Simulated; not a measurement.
# Calculated records

```cif
data_hf2c9s4
_symmetry_space_group_name_H-M 'P 1'
_symmetry_Int_Tables_number 1
_cell_length_a 7.3237
_cell_length_b 7.3237
_cell_length_c 20.2088
_cell_angle_alpha 90.000
_cell_angle_beta 90.000
_cell_angle_gamma 120.000
_cell_volume 938.70
loop_
_atom_site_label
_atom_site_type_symbol
_atom_site_fract_x
_atom_site_fract_y
_atom_site_fract_z
_atom_site_occupancy
C1 C 0.11114 0.22228 0.65411 1
C2 C 0.11106 0.55553 0.65398 1
C3 C 0.11114 0.88886 0.65411 1
C4 C 0.44434 0.22217 0.65363 1
C5 C 0.44447 0.55553 0.65398 1
C6 C 0.44447 0.88894 0.65398 1
C7 C 0.77783 0.22217 0.65363 1
C8 C 0.77783 0.55566 0.65363 1
C9 C 0.77772 0.88886 0.65411 1
C10 C 0.22229 0.11114 0.65401 1
C11 C 0.22220 0.44439 0.65410 1
C12 C 0.22220 0.77780 0.65410 1
C13 C 0.55551 0.11101 0.65362 1
C14 C 0.55551 0.44449 0.65362 1
C15 C 0.55561 0.77780 0.65410 1
C16 C 0.88886 0.11114 0.65401 1
C17 C 0.88899 0.44449 0.65362 1
C18 C 0.88886 0.77771 0.65401 1
S19 S 0.16665 0.33330 0.48785 1
S20 S 0.16665 0.83335 0.48785 1
S21 S 0.66667 0.33333 0.48775 1
S22 S 0.66670 0.83335 0.48785 1
Hf23 Hf 0.00000 0.00000 0.41652 1
Hf24 Hf 0.00000 0.50000 0.41657 1
Hf25 Hf 0.50000 0.00000 0.41657 1
Hf26 Hf 0.50000 0.50000 0.41657 1
S27 S 0.33348 0.16674 0.34561 1
S28 S 0.33333 0.66667 0.34576 1
S29 S 0.83326 0.16674 0.34561 1
S30 S 0.83326 0.66652 0.34561 1
_calc_subject 'Angle-resolved view of graphene on HfS2'
_calc_method 'DFT, PBE, plane-wave PAW, default files, scalar-relativistic'
_calc_program 'unnamed code'
_calc_settings_of_one_run 'cutoff 420 eV, 6×6×1 k-mesh, Fermi-Dirac occupations, smearing width 0.05 eV, photon energies (21.2, 100, 1486.7, 5414.7) eV, gaussian fwhm 0.2 eV, lorentzian fwhm at zero 0.1 eV, lorentzian slope 0.03 eV per eV, sample temperature 300 K, light linear, emission gaussian fwhm 0.2 eV, emission angle 30 deg from the normal, DOS method Gaussian, spectral half width 0.15 eV, supercell matrix ([3, 0, 0], [0, 3, 0], [0, 0, 1]), paw, dipole on, PAW set soft 2'
_calc_cost '3 runs, 12 min in all on 4 threads of Arm Neoverse V1, shared host (the runs of this entry)'
_calc_notes 'The program’s warnings: xc potential rough in thin density. Spin–orbit coupling is left out, which matters for the heavy atoms here.'
_calc_least_gap_of_the_main_run_on_its_meshes_and_path 'under 0.05 eV or none'
_calc_work_function_upper_face '4.39 eV'
_calc_strongest_listed_peak_within_13_ev_of_the_zero_at_21p2_ev '3.6 eV binding, led by C 2p'
_calc_hf_5d_centre_of_the_filled_part '-5.32 eV (2.7 states an atom)'
```

[Logs are printed without paths, hosts, clocks, repeated set-up lines and the standing remarks that a program may print on its own settings, such as how far it seeks lower states.]

[Hosts, paths, dates, database ids (printed as entryN), source tags and the programs' standing remarks are cut or masked in the printed files.]

[Maps of the electrostatic potential energy from the program leave out the sawtooth potential of an applied field or a dipole correction, so their vacuum need not be flat; work functions include it.]
